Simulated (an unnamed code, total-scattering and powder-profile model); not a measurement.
# The PDF of Ba₂Mo

Space group Fm-3m (no. 225), a = 7.7121 Å.

```csv
site,atom,x,y,z
8c,Ba,1/4,3/4,3/4
4a,Mo,0,0,0
```

A made-up structure: cell and coordinates come from a PBE relaxation of a made-up starting structure.

G(r) = 4πr[ρ(r) − ρ₀] is calculated in real space: each pair gives a Gaussian of variance (Ui + Uj)(1 − δ₂/r² + Qbroad²r²) and weight bi bj/⟨b⟩², damped by exp(−(Qdamp r)²/2) and cut at Qmax. Settings: X-ray weights (bi = Z), Uiso Ba 0.0053, Mo 0.0058 Å², Qmax 27 Å⁻¹, Qdamp 0.02 Å⁻¹, Qbroad 0.017 Å⁻¹, δ₂ 2.5 Å², r up to 15.0 Å.

Predict G(r) up to 15 Å.

| maximum (Å) | G (Å⁻²) | heaviest pairs near it |
| --- | --- | --- |
| 3.34 | 5.0 | Ba–Mo 3.339 Å, 4 per Ba on average |
| 3.86 | 3.9 | Ba–Ba 3.856 Å, 6 per Ba on average |

Weights bi bj/⟨b⟩² an atom pair: Ba–Ba 1.19, Ba–Mo 0.89, Mo–Mo 0.67.

Maxima of clear prominence from the shortest distance on, r in Å (G in Å⁻²): 3.34 (5.0), 3.86 (3.9), 5.45 (7.0), 6.40 (6.5), 7.71 (0.5), 8.59 (6.5), 9.44 (6.7), 10.02 (3.8), 10.90 (0.6), 11.47 (9.0), 12.19 (3.4), 12.74 (3.6), 13.36 (-2.0), 13.82 (5.9), 14.43 (7.6), 14.81 (5.5).

Run time: 4.4 s on 4 threads of Arm Neoverse V1, shared host (unnamed code, cell relaxation, PBE, Ba2Mo, 3 atoms, k-mesh 6×6×6, cutoff 420 eV).

[Logs are printed without paths, hosts, clocks, repeated set-up lines and the standing remarks that a program may print on its own settings, such as how far it seeks lower states.]

[A formula made up here can match a known compound.]
